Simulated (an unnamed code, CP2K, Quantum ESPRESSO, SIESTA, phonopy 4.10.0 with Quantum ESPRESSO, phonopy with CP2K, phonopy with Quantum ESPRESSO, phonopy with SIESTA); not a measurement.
**SbH3 (Pm-3m): phonons from several programs**

Aim: the phonons of SbH3 (Pm-3m) from the forces of several programs and bases.

Main program and level: Quantum ESPRESSO 7.5; DFT LDA, plane waves, GBRV ultrasoft pseudopotentials (first level).

This is a report of a sequence of runs, with most program output left out.

The structure was built from a prototype and need not be the compound's stable phase.

## 1. The structure

The structure is cubic, space group Pm-3m (No. 221). Conventional cell: a = 4.268 Å, b = 4.268 Å, c = 4.268 Å, α = 90.00°, β = 90.00°, γ = 90.00°. Nearest to Sb lie 6 H at 2.13 Å. H has 2 Sb at 2.13 Å nearest. Farther neighbours are not listed.

## 2. A probe with smearing

A cheap run with smearing and empty bands tells whether the crystal has a gap, which sets the smearing width and the k meshes later on.

This step: DFT LDA, scalar-relativistic, plane waves, PAW; PAW set soft_1 (unnamed code).

Input file input.yaml:

```yaml
crystal:
  lattice:
    - [4.268, 0.0, 0.0]
    - [0.0, 4.268, 0.0]
    - [0.0, 0.0, 4.268]
  atoms:
    - { symbol: Sb, position: [0.0, 0.0, 0.0] }
    - { symbol: H, position: [0.5, 0.0, 0.0] }
    - { symbol: H, position: [0.0, 0.5, 0.0] }
    - { symbol: H, position: [0.0, 0.0, 0.5] }
kpoints:
  mp_grid: { grid: [4, 4, 4] }
hamiltonian:
  xc: lda
  pseudopotentials: { kind: paw, paw: { folder: soft_1 }, xc_functional: pbe }
scf:
  occupations: { method: gaussian, width: 0.1 }
output:
  forces: true
  stress: true
  eigenvalues: true
```

On the command line:

```bash
$ dft run input.yaml --threads 8 --pin off --max-ram 17408MiB --backend cpu --events-out ev --progress --plain --runs-dir out
```

Elapsed: 0.19 s, on 8 threads of AMD EPYC 9B45 (Zen 5), shared host; peak memory 0.36 GiB; 0.55 s of CPU time.

Numbers from this step:

```
pressure          : -6.249 GPa
volume per atom   : 19.44 Å³
gap on the k-mesh : 0 eV
```

No gap opens on this mesh, so smearing is kept; the start stands at -6.2 GPa.

## 3. The level's own cell, Quantum ESPRESSO LDA

A level has its own equilibrium cell, which is sought here; levels that aren't relaxed below take the first one's cell. Plane waves with GBRV ultrasoft potentials: the basis doesn't move with the atoms and converges with the cutoff.

This step: DFT LDA, plane waves, GBRV ultrasoft pseudopotentials (Quantum ESPRESSO 7.5).

Input file relax.py:

```python
import os
import numpy as np
from ase.io import read, write
from ase.calculators.espresso import Espresso, EspressoProfile
from ase.constraints import FixSymmetry
from ase.optimize import BFGS
from ase.filters import FrechetCellFilter

def calculator(label):
    return Espresso(profile=EspressoProfile(command='mpirun -n 8 pw.x -nk 8', pseudo_dir=os.path.abspath('pseudo')), directory=label,
                    pseudopotentials={'Sb': 'Sb.upf', 'H': 'H.upf'}, kpts=(10, 10, 10),
                    input_data=dict(ecutwfc=54.0, ecutrho=324.0, occupations='smearing', smearing='fd', degauss=0.00735, conv_thr=1e-10,
                                    mixing_beta=0.7, electron_maxstep=200, tprnfor=True, tstress=True))

atoms = read('POSCAR')
atoms.set_constraint(FixSymmetry(atoms, symprec=1e-3))
atoms.calc = calculator('relax')
opt = BFGS(FrechetCellFilter(atoms), trajectory='relax.traj')
if not opt.run(fmax=0.002, steps=80):
    raise RuntimeError('relaxation not converged')
print('cell', atoms.cell.cellpar().round(4), 'volume per atom', round(atoms.get_volume() / len(atoms), 4))
```

Input file POSCAR:

```
Sb H 
 1.0000000000000000
     4.2679999999999998    0.0000000000000000    0.0000000000000000
     0.0000000000000000    4.2679999999999998    0.0000000000000000
     0.0000000000000000    0.0000000000000000    4.2679999999999998
 Sb  H  
   1   3
Direct
  0.0000000000000000  0.0000000000000000  0.0000000000000000
  0.5000000000000000  0.0000000000000000  0.0000000000000000
  0.0000000000000000  0.5000000000000000  0.0000000000000000
  0.0000000000000000  0.0000000000000000  0.5000000000000000
```

On the command line:

```bash
$ python relax.py
```

The steps of the relaxation:

```
step  energy less that of the first step (eV)  volume (Å³)
   1                                   0.0000        77.75
   2                                  -0.0287        77.06
   3                                  -0.3640        66.33
   4                                  -0.4038        60.76
   5                                  -0.4063        61.86
   6                                  -0.4063        61.79
```

```csv
"conventional cell, symmetrised",before,after,change
a (Å),4.268,3.953,-7.4 %
b (Å),4.268,3.953,-7.4 %
c (Å),4.268,3.953,-7.4 %
volume (Å³/atom),19.44,15.45,-20.5 %
```

The relaxed structure:

```
Sb H
1.0
     3.95337    0.00000    0.00000
     0.00000    3.95337    0.00000
     0.00000    0.00000    3.95337
Sb H
1 3
Direct
  0.00000 0.00000 0.00000
  0.50000 0.00000 0.00000
  0.00000 0.50000 0.00000
  0.00000 0.00000 0.50000
```

Numbers from this step:

```yaml
volume_per_atom: 15.45 Å³
```

The cutoff is raised for this step, since the stress converges more slowly than the forces and a low one would shrink the cell.

## 4. Forces on displaced supercells, Quantum ESPRESSO LDA (own cell)

Moving one atom of a 2×2×2 supercell by 0.01 Å and reading all forces gives a row of force constants; symmetry keeps the number of cells small.

Input file forces.py:

```python
import os
import numpy as np
from ase.io import read, write
from ase.calculators.espresso import Espresso, EspressoProfile
from glob import glob

def calculator(label):
    return Espresso(profile=EspressoProfile(command='mpirun -n 8 pw.x -nk 8', pseudo_dir=os.path.abspath('pseudo')), directory=label,
                    pseudopotentials={'Sb': 'Sb.upf', 'H': 'H.upf'}, kpts=(4, 4, 4),
                    input_data=dict(ecutwfc=40.0, ecutrho=240.0, occupations='smearing', smearing='fd', degauss=0.00735, conv_thr=1e-10,
                                    mixing_beta=0.7, electron_maxstep=200, tprnfor=True, tstress=False))

forces = []
for name in sorted(glob('POSCAR-*')):
    atoms = read(name, format='vasp')
    atoms.calc = calculator(name.replace('POSCAR', 'disp'))
    forces.append(atoms.get_forces())
    print(name, 'energy', round(atoms.get_potential_energy(), 6), 'eV  largest force', round(float(abs(forces[-1]).max()), 5), 'eV/A', flush=True)
np.save('forces.npy', np.array(forces))
```

Input file POSCAR:

```
Sb H 
 1.0000000000000000
     3.9533692999999985    0.0000000000000000    0.0000000000000000
     0.0000000000000000    3.9533692999999985    0.0000000000000000
     0.0000000000000000    0.0000000000000000    3.9533692999999985
 Sb  H  
   1   3
Direct
  0.0000000000000000  0.0000000000000000  0.0000000000000000
  0.5000000000000000  0.0000000000000000  0.0000000000000000
  0.0000000000000000  0.5000000000000000  0.0000000000000000
  0.0000000000000000  0.0000000000000000  0.5000000000000000
```

Input file displace.py:

```python
import phonopy
from phonopy.interface.calculator import read_crystal_structure, write_supercells_with_displacements

cell, info = read_crystal_structure('POSCAR', interface_mode='vasp')
ph = phonopy.Phonopy(cell, supercell_matrix=[2, 2, 2], primitive_matrix='P')
ph.generate_displacements(distance=0.01)
write_supercells_with_displacements('vasp', ph.supercell, ph.supercells_with_displacements)
ph.save('phonopy_disp.yaml')
print(len(ph.supercells_with_displacements), 'displaced supercells of', len(ph.supercell), 'atoms')
```

On the command line:

```bash
$ python displace.py
$ python forces.py
```

The largest force components lie between 0.055 and 0.10 eV/Å. The forces are taken at 40 Ry, well under the cutoff of the relaxation, so they carry a larger basis error.

## 5. From forces to phonons, Quantum ESPRESSO LDA (own cell)

Forces over shifts give the constants, symmetry fills in the rest, and the drift of the forces is removed so that the acoustic modes vanish at Γ. Only wavevectors that fit the supercell are exact.

Input file phonons.py:

```python
import numpy as np
import phonopy

ph = phonopy.load('phonopy_disp.yaml', produce_fc=False, is_nac=False)
f = np.load('forces.npy')
ph.forces = f - f.mean(axis=1, keepdims=True)
ph.produce_force_constants()
ph.symmetrize_force_constants()
ph.run_mesh([2, 2, 2], is_gamma_center=True)
for q, w, x in zip(ph.mesh.qpoints, ph.mesh.weights, ph.mesh.frequencies):
    print('q', np.round(q, 4), 'weight', w, 'THz', np.round(x, 3))
ph.run_mesh([15, 15, 15], is_gamma_center=True)
ph.run_thermal_properties(temperatures=[100, 300], cutoff_frequency=0.05)
for t, F, S, C in zip(*ph.thermal_properties.thermal_properties):
    print(f'T {t:.0f} K  F {F:.3f} kJ/mol  S {S:.3f} J/K/mol  Cv {C:.3f} J/K/mol')
```

On the command line:

```bash
$ python phonons.py
```

Numbers from this step:

```yaml
share_of_modes_beyond_3i_cm_minus1_on_the_dense_interpolated_mesh: 0.1869
lowest_frequency_on_the_path: -1774 cm⁻¹
highest_optical_zone_centre_mode_no_lo_to_term: 571.5 cm⁻¹
lowest_optical_zone_centre_mode: -1459 cm⁻¹
lowest_mode_on_the_q_mesh_acoustic_ones_at_the_zone_centre_apart: -1774 cm⁻¹
```

No LO-TO term; unit eigenvectors of the mass-weighted matrix. The modes at Γ (shares of kinetic energy by element, %) (negative means imaginary):

```
mode  frequency (cm⁻¹)  symmetry  Sb %  H %
   1           -1459.2       T1u     1   99
   2           -1459.2       T1u     1   99
   3           -1459.2       T1u     1   99
   4               0.0       T1u    98    2
   5               0.0       T1u    98    2
   6               0.0       T1u    98    2
   7             547.2       T2u     0  100
   8             547.2       T2u     0  100
   9             547.2       T2u     0  100
  10             571.5       T1u     1   99
  11             571.5       T1u     1   99
  12             571.5       T1u     1   99
```

Displacements in mode 2 (-1459.2 cm⁻¹), the largest set to 1:
```
Sb1 -0.01  0.00  0.00
H2   1.00  0.00  0.00
H3   0.04  0.00  0.00
H4   0.04  0.00  0.00
```

Displacements in mode 7 (547.2 cm⁻¹), the largest set to 1:
```
Sb1  0.00  0.00  0.00
H2   0.00 -0.12  1.00
H3   0.04  0.00 -1.00
H4  -0.04  0.12  0.00
```

Frequencies (cm⁻¹) at each irreducible wavevector; negative means imaginary. Frequencies by wavevector:

```csv
q (fractions),star,mode 1,mode 2,mode 3,mode 4,mode 10,mode 11,mode 12
0 0 0,1,-1459,-1459,-1459,0,571.5,571.5,571.5
-0.5 0 0,3,-1627,-1627,-177.7,40.02,556.4,556.4,1288
-0.5 -0.5 0,3,-1774,57.49,149.6,149.6,762.5,1151,1362
-0.5 -0.5 -0.5,1,165.8,165.8,165.8,227.6,1050,1330,1330
```

Phonopy, no LO-TO term. Phonon branches along the path, in cm⁻¹:

```
    point  branch 1  branch 2  branch 3  branch 4  branch 9  branch 10  branch 11  branch 12
        Γ     -1459     -1459     -1459         0       547        572        572        572
  halfway     -1545     -1545      -552        27       540        540        562        562
        X     -1627     -1627      -178        40       529        556        556       1288
  halfway     -1702      -763        49       105       530        543        657       1281
        M     -1774        58       150       150       530        763       1150       1362
  halfway     -1625      -743      -566        39       454        538        550        607
        Γ     -1459     -1459     -1459         0       547        572        572        572
  halfway      -890      -673      -673       193       360        606        606        623
        R       166       166       166       228       766       1050       1330       1330
  halfway      -909      -771       147       168       617        656        667       1274
        X     -1627     -1627      -178        40       529        556        556       1288
jump to R       166       166       166       228       766       1050       1330       1330
  halfway      -922       156       156       208       667        764       1161       1347
        M     -1774        58       150       150       530        763       1150       1362
```

The phonon density of states has structure finer than the step of the table below, so its rows give means over 100 cm⁻¹, whole bins alone (the curve runs from -1781 to 1395 cm⁻¹). Peaks (cm⁻¹: height): H 256.5: 0.0143, 556.1: 0.0274, 1275.3: 0.00467; Sb 136.6: 0.0179.

Phonopy on the run's constants, 15x15x15 mesh, Gaussian sigma 22.7 cm-1. Phonon density of states against wavenumber; means over each step; values in 1/cm⁻¹/cell:

| wavenumber (cm⁻¹) | H | Sb |
| --- | --- | --- |
| -1700 | 0.00132 | 1.0e-5 |
| -1600 | 0.00254 | 2.0e-5 |
| -1500 | 0.00261 | 2.8e-5 |
| -1400 | 0.00214 | 2.6e-5 |
| -1300 | 0.00104 | 1.2e-5 |
| -1200 | 0.00125 | 2.6e-5 |
| -1100 | 0.00162 | 4.2e-5 |
| -1000 | 8.4e-4 | 2.8e-5 |
| -900 | 3.0e-4 | 1.1e-5 |
| -800 | 5.5e-4 | 4.1e-5 |
| -700 | 6.6e-4 | 7.6e-5 |
| -600 | 0.00128 | 2.1e-4 |
| -500 | 4.7e-4 | 1.7e-4 |
| -400 | 3.6e-4 | 1.9e-4 |
| -300 | 1.1e-5 | 2.5e-5 |
| -200 | 1.7e-4 | 5.3e-4 |
| -100 | 4.5e-4 | 0.00245 |
| 0 | 2.9e-4 | 0.00341 |
| 100 | 0.00197 | 0.0137 |
| 200 | 0.00845 | 0.00645 |
| 300 | 0.0101 | 0.00178 |
| 400 | 0.00465 | 3.2e-4 |
| 500 | 0.0117 | 1.9e-4 |
| 600 | 0.0167 | 1.1e-4 |
| 700 | 0.00741 | 8.1e-5 |
| 800 | 0.00247 | 4.7e-5 |
| 900 | 6.6e-4 | 1.3e-5 |
| 1000 | 9.4e-4 | 5.7e-6 |
| 1100 | 0.00237 | 6.7e-6 |
| 1200 | 0.00170 | 1.5e-6 |
| 1300 | 0.00267 | 0 |

The thermal lines of the log leave the imaginary modes out and are not taken as results.

The lowest mode on the 2×2×2 mesh, acoustic ones at Γ apart, is imaginary, 1774i cm⁻¹.

## 6. The level's own cell, SIESTA LDA SZP

A level has its own equilibrium cell, which is sought here; levels that aren't relaxed below take the first one's cell. Strictly confined atomic orbitals (SZP) keep the basis small; forces then carry an error of the basis and a ripple from the real-space grid.

This step: DFT LDA, numerical atomic orbitals (SZP), PseudoDojo norm-conserving pseudopotentials converted to PSML (SIESTA 5.4.2).

Input file relax.py:

```python
import os
import numpy as np
from ase.io import read, write
from ase.units import Rydberg
from ase.calculators.siesta import Siesta
from ase.calculators.siesta.parameters import Species
from ase.constraints import FixSymmetry
from ase.optimize import BFGS
from ase.filters import FrechetCellFilter

def calculator(label):
    return Siesta(label='siesta', directory=label, command='mpirun -n 8 siesta < PREFIX.fdf > PREFIX.out', xc='PW92', basis_set='SZP',
                  energy_shift=0.01 * Rydberg, mesh_cutoff=800 * Rydberg, spin='non-polarized', pseudo_path=os.path.abspath('pseudo'), symlink_pseudos=True,
                  species=[Species(symbol=e, basis_set='SZP', pseudopotential=e + '.psml') for e in ['Sb', 'H']],
                  fdf_arguments={'kgrid.MonkhorstPack': ['10 0 0 0.0', '0 10 0 0.0', '0 0 10 0.0'], 'SCF.DM.Tolerance': 1e-6, 'MaxSCFIterations': 200, 'SCF.MustConverge': True,
                                 'ElectronicTemperature': '0.1 eV', 'SCF.Mixer.Weight': 0.2, 'SCF.Mixer.History': 8, 'Diag.ParallelOverK': True,
                                 'Grid.CellSampling': ['0.5 0.5 0.0', '0.5 0.0 0.5', '0.0 0.5 0.5']})

atoms = read('POSCAR')
atoms.set_constraint(FixSymmetry(atoms, symprec=1e-3))
atoms.calc = calculator('relax')
opt = BFGS(FrechetCellFilter(atoms), trajectory='relax.traj')
if not opt.run(fmax=0.002, steps=80):
    raise RuntimeError('relaxation not converged')
print('cell', atoms.cell.cellpar().round(4), 'volume per atom', round(atoms.get_volume() / len(atoms), 4))
```

POSCAR is that of step 4.

On the command line:

```bash
$ python relax.py
```

Step by step:

| step | energy less that of the first step (eV) | volume (Å³) |
| --- | --- | --- |
| 1 | 0.0000 | 61.79 |
| 2 | -0.0012 | 61.90 |
| 3 | -0.0140 | 64.37 |

```
conventional cell, symmetrised  before  after  change
                         a (Å)   3.953  4.008  +1.4 %
                         b (Å)   3.953  4.008  +1.4 %
                         c (Å)   3.953  4.008  +1.4 %
              volume (Å³/atom)   15.45  16.09  +4.2 %
```

The relaxed structure:

```xyz
4
Lattice="4.0076 0.0000 0.0000 0.0000 4.0076 0.0000 0.0000 0.0000 4.0076" Properties=species:S:1:pos:R:3 pbc="T T T"
Sb    0.0000    0.0000    0.0000
H     2.0038    0.0000    0.0000
H     0.0000    2.0038    0.0000
H     0.0000    0.0000    2.0038
```

Worked out from the results:

- volume per atom: 16.09 Å³

Its volume is 4.2 % above that of the first level, more than one functional should allow: the basis or the potentials of one of the two are at fault.

## 7. Forces on displaced supercells, SIESTA LDA SZP (own cell)

Input file forces.py:

```python
import os
import numpy as np
from ase.io import read, write
from ase.units import Rydberg
from ase.calculators.siesta import Siesta
from ase.calculators.siesta.parameters import Species
from glob import glob

def calculator(label):
    return Siesta(label='siesta', directory=label, command='mpirun -n 8 siesta < PREFIX.fdf > PREFIX.out', xc='PW92', basis_set='SZP',
                  energy_shift=0.01 * Rydberg, mesh_cutoff=800 * Rydberg, spin='non-polarized', pseudo_path=os.path.abspath('pseudo'), symlink_pseudos=True,
                  species=[Species(symbol=e, basis_set='SZP', pseudopotential=e + '.psml') for e in ['Sb', 'H']],
                  fdf_arguments={'kgrid.MonkhorstPack': ['4 0 0 0.0', '0 4 0 0.0', '0 0 4 0.0'], 'SCF.DM.Tolerance': 1e-6, 'MaxSCFIterations': 200, 'SCF.MustConverge': True,
                                 'ElectronicTemperature': '0.1 eV', 'SCF.Mixer.Weight': 0.2, 'SCF.Mixer.History': 8, 'Diag.ParallelOverK': True,
                                 'Grid.CellSampling': ['0.5 0.5 0.0', '0.5 0.0 0.5', '0.0 0.5 0.5']})

forces = []
for name in sorted(glob('POSCAR-*')):
    atoms = read(name, format='vasp')
    atoms.calc = calculator(name.replace('POSCAR', 'disp'))
    forces.append(atoms.get_forces())
    print(name, 'energy', round(atoms.get_potential_energy(), 6), 'eV  largest force', round(float(abs(forces[-1]).max()), 5), 'eV/A', flush=True)
np.save('forces.npy', np.array(forces))
```

Input file POSCAR:

```
Sb H 
 1.0000000000000000
     4.0075985999999997    0.0000000000000000    0.0000000000000000
     0.0000000000000000    4.0075985999999997    0.0000000000000000
     0.0000000000000000    0.0000000000000000    4.0075985999999997
 Sb  H  
   1   3
Direct
  0.0000000000000000  0.0000000000000000  0.0000000000000000
  0.5000000000000000  0.0000000000000000  0.0000000000000000
  0.0000000000000000  0.5000000000000000  0.0000000000000000
  0.0000000000000000  0.0000000000000000  0.5000000000000000
```

displace.py is that of step 4.

On the command line:

```bash
$ python displace.py
$ python forces.py
```

Numbers from this step:

* net force left over, by displaced cell: 1.40e-4, 7.00e-5 eV/Å

The largest force components lie between 0.059 and 0.11 eV/Å.

(Continued in part 2 of 2.)

[Host names and launcher messages were left out of these logs when they were recorded.]

[Logs are printed without paths, hosts, clocks, repeated set-up lines and the standing remarks that a program may print on its own settings, such as how far it seeks lower states.]

[Hosts, paths, dates, database ids (printed as entryN), source tags and the programs' standing remarks are cut or masked in the printed files.]
